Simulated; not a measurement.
# B on Ir(111): change of the work function, part 3 of 4

Wanted: Δφ(θ) for B/Ir(111), starting from the fcc site.

Plane-wave DFT, PBE, built-in PAW.

So far, work function, upper face (eV): step 2 (the clean slab) 5.49; step 3 (37 atoms, coverage 0.111 ML, cell 3x3) 5.44.

**4. The covered slab, k-mesh 6×6×1, coverage 0.25 ML**

System of this step: BIr16 (B/Ir(111)). The cell holds 17 atoms: 16 Ir and 1 B. Its edges and angles: a = 5.431 Å, b = 5.431 Å, c = 26.342 Å, α = 90.0°, β = 90.0°, γ = 60.0°. Vacuum lies along c.

Another coverage, to see how the dipoles act on each other as their distance changes.

File input.yaml:

```yaml
crystal:
  lattice:
    - [5.4305800796, 0.0, 0.0]
    - [2.7152900398, 4.7030203062, 0.0]
    - [0.0, 0.0, 26.3420946011]
  atoms:
    - { symbol: Ir, position: [0.0, 0.0, 0.3416584799] }
    - { symbol: Ir, position: [0.1666666667, 0.1666666667, 0.4258213025] }
    - { symbol: Ir, position: [0.3333333333, 0.3333333333, 0.5098861489] }
    - { symbol: Ir, position: [0.0, 0.0, 0.5935474425] }
    - { symbol: Ir, position: [0.0, 0.5, 0.3416584799] }
    - { symbol: Ir, position: [0.1666666667, 0.6666666667, 0.4258213025] }
    - { symbol: Ir, position: [0.3333333333, 0.8333333333, 0.5098861489] }
    - { symbol: Ir, position: [0.0, 0.5, 0.5935474425] }
    - { symbol: Ir, position: [0.5, 0.0, 0.3416584799] }
    - { symbol: Ir, position: [0.6666666667, 0.1666666667, 0.4258213025] }
    - { symbol: Ir, position: [0.8333333333, 0.3333333333, 0.5098861489] }
    - { symbol: Ir, position: [0.5, 0.0, 0.5935474425] }
    - { symbol: Ir, position: [0.5, 0.5, 0.3416584799] }
    - { symbol: Ir, position: [0.6666666667, 0.6666666667, 0.4258213025] }
    - { symbol: Ir, position: [0.8333333333, 0.8333333333, 0.5098861489] }
    - { symbol: Ir, position: [0.5, 0.5, 0.5935474425] }
    - { symbol: B, position: [0.1666666667, 0.1666666667, 0.6583415201] }
kpoints:
  mp_grid: { grid: [6, 6, 1] }
hamiltonian:
  xc: pbe
scf:
  occupations: { method: fermi_dirac, width: 0.1 }
  convergence: { dr2_threshold: 1.0e-08 }
efield:
  axis: 3
  dipole_correction: true
  ramp_position: 0.97
  ramp_width: 0.06
relax:
  f_tol: 0.02
  max_steps: 60
  constraints: [{ sites: [0, 1, 4, 5, 8, 9, 12, 13] }]
output:
  dos: { projected: true, e_range: [-8, 4] }
  write_potential: true
  write_density: true
  volumetric_format: npy
  elf: true
```

Started as:

```console
> dft run input.yaml --threads 4 --pin off --max-ram 16384MiB --backend cpu --events-out ev --progress --plain --runs-dir out
```

Numbers of over 12 decimals in the logs are rounded to 6 here.

The log of the run:

```text
[...]
Crystal: 17 atoms, lattice volume = 672.780 Å³
Basis set: ecut = 420 eV, 13091 PW (Γ), exchange–correlation on 80×80×360 points (8 copies of the dense FFT grid, shifted against one another)
Bands: 165, of which v1, the nominal top of the filled ones, is band 138 counted from 1 (137 counted from 0)
Symmetry: 6 space group operations
[...]
k-points: 7 of 36 (time reversal used)
[...]
SCF iter   1: F=—  HF=-191112.826169 eV  |F-HF|=—  |Δ(HF+E_count)|=         —  Δρ=9.90e-3  dr2=7.92e0  ethr=1.77e-3  p=0.012 e·Å  D=3.25e-3 V/Å  ΔV_dip=-0.09 eV  dr2_dipole=2.10e0  V_vac-E_F(+/−)=5.17/5.25 eV  ⟨swp⟩=7.9  Hψ=4857  notcnv=0  defer=19
[...]
SCF iter  10: F=-191112.688884 eV  HF=-191112.688884 eV  |F-HF|=3.66e-8  |Δ(HF+E_count)|=   9.24e-8  Δρ=7.32e-7  dr2=7.39e-9  ethr=3.64e-12  p=-0.010 e·Å  D=-2.80e-3 V/Å  ΔV_dip=0.07 eV  dr2_dipole=3.42e-10  V_vac-E_F(+/−)=5.57/5.49 eV  ⟨swp⟩=15.0  Hψ=9236  notcnv=0
SCF 1 converged in 10 iterations: F = -191112.688884 eV  dr2 = 7.39e-9
[...]
relax step   1: F+E_penalty+E_count = -191112.68888441 eV  Δ(F+E_penalty+E_count) = +0.000e0 eV  max|allowed force component| = 3.617e0 eV/Å  Δτ_max = 0.0000 Å  (10 SCF iters, accepted)
[...]
SCF iter   1: F=—  HF=-191113.684706 eV  |F-HF|=—  |Δ(HF+E_count)|=         —  Δρ=6.98e-3  dr2=2.21e0  ethr=7.15e-4  p=-0.010 e·Å  D=-2.80e-3 V/Å  ΔV_dip=0.07 eV  dr2_dipole=7.45e-1  V_vac-E_F(+/−)=5.59/5.52 eV  ⟨swp⟩=1.1  Hψ=3726  notcnv=0  defer=28
[...]
eigensolver tolerance schedule calibrated: the retry pair's looser diagonalisation under-reported the residual by θ = 0.11 (0.17/decade); ethr = c·dr2/N_el runs at the constant in force after the calibration composes with the one it found (an armed cap, an earlier calibration), c = 3.3e-2
[...]
SCF iter   2: F=—  HF=-191113.672400 eV  |F-HF|=—  |Δ(HF+E_count)|=   1.23e-2  Δρ=5.49e-3  dr2=6.20e-1  ethr=2.64e-4  p=-0.003 e·Å  D=-9.13e-4 V/Å  ΔV_dip=0.02 eV  dr2_dipole=3.99e-2  V_vac-E_F(+/−)=5.51/5.48 eV  ⟨swp⟩=3.0  Hψ=2565  notcnv=0  defer=28
[...]
SCF iter  10: F=-191113.555388 eV  HF=-191113.555388 eV  |F-HF|=3.59e-8  |Δ(HF+E_count)|=   2.89e-7  Δρ=7.48e-7  dr2=6.87e-9  ethr=1.19e-12  p=0.003 e·Å  D=9.11e-4 V/Å  ΔV_dip=-0.02 eV  dr2_dipole=4.27e-14  V_vac-E_F(+/−)=5.47/5.49 eV  ⟨swp⟩=13.9  Hψ=9006  notcnv=0
SCF 2 converged in 10 iterations: F = -191113.555388 eV  dr2 = 6.87e-9
[...]
relax step   2: F+E_penalty+E_count = -191113.55538772 eV  Δ(F+E_penalty+E_count) = -8.665e-1 eV  max|allowed force component| = 2.099e0 eV/Å  Δτ_max = 0.1933 Å  (10 SCF iters, accepted)
[...]
SCF iter  10: F=-191113.770658 eV  HF=-191113.770658 eV  |F-HF|=2.62e-8  |Δ(HF+E_count)|=   1.32e-7  Δρ=4.56e-7  dr2=2.93e-9  ethr=3.64e-12  p=0.011 e·Å  D=2.86e-3 V/Å  ΔV_dip=-0.08 eV  dr2_dipole=1.41e-10  V_vac-E_F(+/−)=5.42/5.49 eV  ⟨swp⟩=15.6  Hψ=8638  notcnv=0
SCF 3 converged in 10 iterations: F = -191113.770658 eV  dr2 = 2.93e-9
[...]
relax step   3: F+E_penalty+E_count = -191113.77065849 eV  Δ(F+E_penalty+E_count) = -2.153e-1 eV  max|allowed force component| = 5.500e-1 eV/Å  Δτ_max = 0.1948 Å  (10 SCF iters, accepted)
[...]
relax step   4: F+E_penalty+E_count = -191113.79135215 eV  Δ(F+E_penalty+E_count) = -2.069e-2 eV  max|allowed force component| = 1.054e-1 eV/Å  Δτ_max = 0.0365 Å  (9 SCF iters, accepted)
[...]
relax step   5: F+E_penalty+E_count = -191113.79198187 eV  Δ(F+E_penalty+E_count) = -6.297e-4 eV  max|allowed force component| = 2.951e-2 eV/Å  Δτ_max = 0.0114 Å  (8 SCF iters, accepted)
SCF iter   1: F=—  HF=-191113.791352 eV  |F-HF|=—  |Δ(HF+E_count)|=         —  Δρ=1.98e-4  dr2=7.81e-4  ethr=1.93e-6  p=0.012 e·Å  D=3.29e-3 V/Å  ΔV_dip=-0.09 eV  dr2_dipole=2.99e-4  V_vac-E_F(+/−)=5.40/5.49 eV  ⟨swp⟩=2.1  Hψ=1931  notcnv=0  defer=1
[...]
SCF iter   7: F=-191113.792113 eV  HF=-191113.792113 eV  |F-HF|=1.16e-8  |Δ(HF+E_count)|=   4.81e-8  Δρ=3.79e-7  dr2=1.12e-9  ethr=3.64e-12  p=0.012 e·Å  D=3.29e-3 V/Å  ΔV_dip=-0.09 eV  dr2_dipole=2.19e-12  V_vac-E_F(+/−)=5.40/5.49 eV  ⟨swp⟩=10.0  Hψ=7835  notcnv=0
SCF 6 converged in 7 iterations: F = -191113.792113 eV  dr2 = 1.12e-9
relax step   6: F+E_penalty+E_count = -191113.79211310 eV  Δ(F+E_penalty+E_count) = -1.312e-4 eV  max|allowed force component| = 1.366e-3 eV/Å  Δτ_max = 0.0032 Å  (7 SCF iters, accepted)
[...]
SCF converged after 7 iterations
Free energy (F): -191113.792113 eV
[...]
Internal energy: -191113.171543 eV  (E = F + TS)
E sigma→0 (E₀):  -191113.481828 eV
Entropy (-TS):   -0.620570 eV (-36.504 meV/atom)
Fermi energy:    5.196737 eV
Dipole field:    D = 0.003287 V/Å  (p = 0.012222 e·Å, saw-weighted, corrected)
Work function:   Φ+ = 5.4035 eV   Φ− = 5.4901 eV
[...]
--- Forces (eV/Å), atoms counted from 1 ---
  atom   1  Ir    -0.00229466    -0.00132482     0.13401149
  atom   2  Ir    -0.00000000    -0.00000000     0.00035589
  atom   3  Ir     0.00057075     0.00032952    -0.00136622
  atom   4  Ir    -0.00028064    -0.00016203     0.00038527
  atom   5  Ir    -0.00000000     0.00264965     0.13401149
  atom   6  Ir     0.11920225    -0.06882145    -0.23853066
  atom   7  Ir     0.00000000    -0.00065905    -0.00136622
  atom   8  Ir     0.00000000     0.00032405     0.00038527
  atom   9  Ir     0.00229466    -0.00132482     0.13401149
  atom  10  Ir    -0.00000000     0.13764290    -0.23853066
  atom  11  Ir    -0.00057075     0.00032952    -0.00136622
  atom  12  Ir     0.00028064    -0.00016203     0.00038527
  atom  13  Ir    -0.00000000    -0.00000000     0.31466115
  atom  14  Ir    -0.11920225    -0.06882145    -0.23853066
  atom  15  Ir    -0.00000000    -0.00000000    -0.00045253
  atom  16  Ir    -0.00000000    -0.00000000     0.00118892
  atom  17  B      0.00000000     0.00000000     0.00070964
  max |Σ_I F_I| component: 3.73e-5 eV/Å
--- Band table (eV; the first three rows and the last of 7) ---
  k-point 0: bands = [... 134 lower, 5.7444, 5.8821, 5.8821, 6.0983, 6.0983, 6.1791, 6.1997, 6.1997, ... 23 higher]
  k-point 1: bands = [... 134 lower, 5.4948, 5.5001, 5.6252, 5.6649, 5.7270, 5.7273, 5.8297, 5.8944, ... 23 higher]
  k-point 2: bands = [... 134 lower, 4.6421, 4.8457, 4.8875, 4.9805, 5.2176, 5.2959, 5.3307, 5.3680, ... 23 higher]
  k-point 6: bands = [... 134 lower, 4.7797, 4.8269, 4.9265, 4.9404, 5.1226, 5.1854, 5.2332, 5.3735, ... 23 higher]
--- Relaxed structure (6 steps of the walk, 6 accepted, 0 SCFs on fresh bases) ---
  F+E_penalty+E_count = -191113.79211310 eV   max|allowed force component| = 1.366e-3 eV/Å
  atoms:
    - { symbol: Ir, position: [-1.7959490104491818e-17, -1.795949010449182e-17, 0.341658] }
    - { symbol: Ir, position: [0.166667, 0.166667, 0.4258213025] }
    - { symbol: Ir, position: [0.333250, 0.333250, 0.510360] }
    - { symbol: Ir, position: [-0.00517074, -0.00517074, 0.596831] }
    - { symbol: Ir, position: [0.0, 0.500000, 0.341658] }
    - { symbol: Ir, position: [0.166667, 0.666667, 0.4258213025] }
    - { symbol: Ir, position: [0.333250, 0.833500, 0.510360] }
    - { symbol: Ir, position: [-0.00517074, 0.510341, 0.596831] }
    - { symbol: Ir, position: [0.500000, -1.795949010449182e-17, 0.341658] }
    - { symbol: Ir, position: [0.666667, 0.166667, 0.4258213025] }
    - { symbol: Ir, position: [0.833500, 0.333250, 0.510360] }
    - { symbol: Ir, position: [0.510341, -0.00517074, 0.596831] }
    - { symbol: Ir, position: [0.5, 0.500000, 0.341658] }
    - { symbol: Ir, position: [0.666667, 0.666667, 0.4258213025] }
    - { symbol: Ir, position: [0.833333, 0.833333, 0.508371] }
    - { symbol: Ir, position: [0.5, 0.500000, 0.593327] }
    - { symbol: B, position: [0.166667, 0.166667, 0.643069] }
```

The job ended after 2.4 min (4 threads of Arm Neoverse V1, shared host; peak memory 2.7 GiB; 9.6 min of CPU time).

The steps of the relaxation:

```csv
step,energy less that of the first step (eV),largest force component (eV/Å)
1,0.0000,3.6175
2,-0.8665,2.0993
3,-1.0818,0.5500
4,-1.1025,0.1054
5,-1.1031,0.0295
6,-1.1032,0.0014
```

Forces are held to the 6 operations that the run works with; a distortion that breaks them can't arise in this run.

The atoms that moved most (Å):

```csv
atom,dx,dy,dz,length
B17,0.000,0.000,-0.402,0.402
Ir4,-0.042,-0.024,0.086,0.099
Ir8,0.000,0.049,0.086,0.099
Ir12,0.042,-0.024,0.086,0.099
Ir15,0.000,0.000,-0.040,0.040
Ir7,0.000,0.001,0.012,0.013
Ir11,0.001,0.000,0.012,0.013
Ir3,-0.001,0.000,0.012,0.013
```

Final coordinates:

```cif
data_structure
_symmetry_space_group_name_H-M 'P 1'
_symmetry_Int_Tables_number 1
_cell_length_a 5.4306
_cell_length_b 5.4306
_cell_length_c 26.3421
_cell_angle_alpha 90.000
_cell_angle_beta 90.000
_cell_angle_gamma 60.000
_cell_volume 672.78
loop_
_atom_site_label
_atom_site_type_symbol
_atom_site_fract_x
_atom_site_fract_y
_atom_site_fract_z
_atom_site_occupancy
Ir1 Ir 0.00000 0.00000 0.34166 1
Ir2 Ir 0.16667 0.16667 0.42582 1
Ir3 Ir 0.33325 0.33325 0.51036 1
Ir4 Ir 0.99483 0.99483 0.59683 1
Ir5 Ir 0.00000 0.50000 0.34166 1
Ir6 Ir 0.16667 0.66667 0.42582 1
Ir7 Ir 0.33325 0.83350 0.51036 1
Ir8 Ir 0.99483 0.51034 0.59683 1
Ir9 Ir 0.50000 0.00000 0.34166 1
Ir10 Ir 0.66667 0.16667 0.42582 1
Ir11 Ir 0.83350 0.33325 0.51036 1
Ir12 Ir 0.51034 0.99483 0.59683 1
Ir13 Ir 0.50000 0.50000 0.34166 1
Ir14 Ir 0.66667 0.66667 0.42582 1
Ir15 Ir 0.83333 0.83333 0.50837 1
Ir16 Ir 0.50000 0.50000 0.59333 1
B17 B 0.16667 0.16667 0.64307 1
```

Numbers from this step:

| Quantity | Value |
| --- | --- |
| energy at zero smearing | -191113.4818 eV |
| work function, upper face | 5.404 eV |
| work function, lower face | 5.490 eV |
| dipole along the normal | 0.01222 e·Å |
| step between the vacuum levels | -0.08659 eV |

The density of states has structure finer than the step of the table below, so its rows give means over 0.25 eV, whole bins alone (the curve runs from -8 to 1.98 eV). Peaks (eV: height): -3.550: 44.1, -3.430: 38.3, -3.070: 34.5, -2.320: 52.0, -2.020: 41.6, -1.860: 46.4, 0.180: 51.2.

The density of states by energy, zero at the Fermi level; means over each step:

energy (eV), density of states (states/eV a cell) and a bar:
```
    -7.75        2.7 
    -7.50        8.9 #######
    -7.25       10.7 #########
    -7.00       14.2 #############
    -6.75       14.4 #############
    -6.50       17.6 #################
    -6.25       19.4 ###################
    -6.00       16.7 ################
    -5.75       13.6 ############
    -5.50       13.9 ############
    -5.25       12.7 ###########
    -5.00       17.8 #################
    -4.75       19.5 ###################
    -4.50       15.6 ##############
    -4.25       18.6 ##################
    -4.00       23.3 #######################
    -3.75       24.4 ########################
    -3.50       29.6 ##############################
    -3.25       25.2 #########################
    -3.00       26.4 ##########################
    -2.75       18.6 ##################
    -2.50       12.8 ###########
    -2.25       21.4 #####################
    -2.00       22.7 ######################
    -1.75       16.4 ###############
    -1.50       16.5 ###############
    -1.25       20.4 ####################
    -1.00       19.5 ###################
    -0.75       21.9 #####################
    -0.50       18.4 ##################
    -0.25       14.2 #############
     0.00       19.0 ##################
     0.25       25.5 #########################
     0.50       20.8 ####################
     0.75       21.9 #####################
     1.00       17.9 #################
     1.25       10.7 #########
     1.50       10.5 #########
     1.75        4.3 ##
```

Projected DOS per atom over height of the atomic layer and energy from the Fermi level. Layers: Ir4 Ir4 Ir4 Ir4 B from below.

Values in states/eV, 22 rows by 5 columns, each cell a mean:
```
0.29 0.18 0.17 0.21 0.48
0.68 0.62 0.72 0.65 0.51
1.03 1.48 1.35 0.86 0.49
1.41 1.40 1.25 1.04 0.37
1.31 0.92 1.00 1.11 0.44
1.28 0.99 0.88 1.29 0.31
1.49 0.96 1.02 1.32 0.41
1.41 0.82 1.12 1.19 0.51
1.44 0.94 1.08 1.13 0.27
1.22 0.80 0.71 1.30 0.56
1.65 0.88 0.86 1.13 0.42
2.18 1.50 1.54 1.68 0.38
1.45 1.58 1.60 1.79 0.66
1.04 1.24 1.23 1.39 0.63
0.76 1.06 1.20 0.96 0.29
0.98 0.97 1.03 1.09 0.32
0.83 0.93 0.86 0.97 0.22
0.89 1.17 1.14 0.83 0.22
0.88 1.55 1.35 0.86 0.21
0.51 1.32 1.22 0.59 0.15
0.37 1.02 0.93 0.29 0.12
0.18 0.38 0.38 0.12 0.09
```
Columns: height of the atomic layer (Å) from 9 to 16.9 (not evenly spaced); rows upwards: energy from the Fermi level (eV) from -7.96 to 1.95.

Valence density in the ca plane at fractional y = 0.167, with atoms of Ir and B within 0.2 Å of it. It is the smooth field of the valence electrons, not physical close to the nuclei.

Ten steps, logarithmic in the rise over the least value, from '0' (0.0 e/Å³) to '9' (8.9 e/Å³), each cell a mean:
```
46664333433345664335665432100000000000000000
45654333443345664335665321000000000000000000
34543346765334543334444210000000000000000000
23333468997433333223333210000000000000000000
23333479998433332222332210000000000000000000
23333368997433333223333210000000000000000000
34554346664334554334554311000000000000000000
46664333433345664335665321000000000000000000
45654333443345664334565432100000000000000000
34543346765334543333444443210000000000000000
23333468997433333222344444210000000000000000
23333479998433332222334433310000000000000000
23333368997433333223344443210000000000000000
34554346664334554334454443210000000000000000
```
Columns run along c (16.0 Å, from fractional 0.32 to 0.92 of the cell), rows up along a (5.4 Å). Atoms in or near the plane, at fractional coordinates: Ir at (0.43, 0.17), Ir at (0.43, 0.67), B at (0.64, 0.17).

ELF in the ca plane at fractional y = 0.167, with atoms of Ir and B within 0.2 Å of it. It is the smooth field of the valence electrons, not physical close to the nuclei.

Ten even steps from '0' (0.00) to '9' (0.75), each cell a mean:
```
35653333443335653444554567753100000000000000
35553333443335653344554344321000000000000000
44433435664443443333443332100000000000000000
44334358886343333223444331100000000000000000
44443368577334432223444431000000000000000000
44333358886343333223344331100000000000000000
44433435654433443333444332110000000000000000
35653333443335653444554344321000000000000000
35553333443335653344454578753100000000000000
44433435664443443333335899985310000000000000
44334358886343333222357535996410000000000000
44444368577334432222356202897410000000000000
44333358886343333222347656986310000000000000
44433435654433443333345899975210000000000000
```
Columns run along c (16.0 Å, from fractional 0.32 to 0.92 of the cell), rows up along a (5.4 Å). Atoms in or near the plane, at fractional coordinates: Ir at (0.43, 0.17), Ir at (0.43, 0.67), B at (0.64, 0.17).

Electrostatic potential energy in the ca plane at fractional y = 0.167, with atoms of Ir and B within 0.2 Å of it. With pseudopotentials it is smooth inside the atoms' cores, unlike the true potential.

Ten even steps from '0' (-49 eV) to '9' (11 eV), each cell a mean:
```
75357888888885346886446899999999999999999999
75457888788885347886446899999999999999999999
87678874236887668988768999999999999999999999
98888840002788889999889999999999999999999999
99999820001789999999999999999999999999999999
98888840003788889998888999999999999999999999
87668875347887668887667999999999999999999999
75357888888885346886446899999999999999999999
75457888788885347887546899999999999999999999
87678874236887668998777778999999999999999999
98888840002788889999887313799999999999999999
99999820001789999999986001799999999999999999
98888840003788889999887324899999999999999999
87668875347887668888667778999999999999999999
```
Columns run along c (16.0 Å, from fractional 0.32 to 0.92 of the cell; values clipped at the 3rd and 97th percentile), rows up along a (5.4 Å). Atoms in or near the plane, at fractional coordinates: Ir at (0.43, 0.17), Ir at (0.43, 0.67), B at (0.64, 0.17).

The relaxation took 6 steps and lowered the energy by 1.1 eV; the largest force on the free atoms ends at 0.0014 eV/Å.

By hand: a sheet of dipoles makes a step −p/(ε₀A) in the electron's potential. With e/ε₀ = 180.95 V·Å, p = 0.01222 e·Å and A = 25.54 Å², that is −180.95 × (0.01222) / 25.54 = -0.087 eV, and the two vacuum levels of the run differ by -0.087 eV.

The covered face has 5.40 eV, -0.08 eV against the clean one; the bare back face has moved by -0.00 eV, a measure of how thin the slab is.

(Continued in part 4 of 4.)

[Logs are printed without paths, hosts, clocks, repeated set-up lines and the standing remarks that a program may print on its own settings, such as how far it seeks lower states.]

[Hosts, paths, dates, database ids (printed as entryN), source tags and the programs' standing remarks are cut or masked in the printed files.]

[Maps of the electrostatic potential energy from the program leave out the sawtooth potential of an applied field or a dipole correction, so their vacuum need not be flat; planar profiles and work functions include it.]
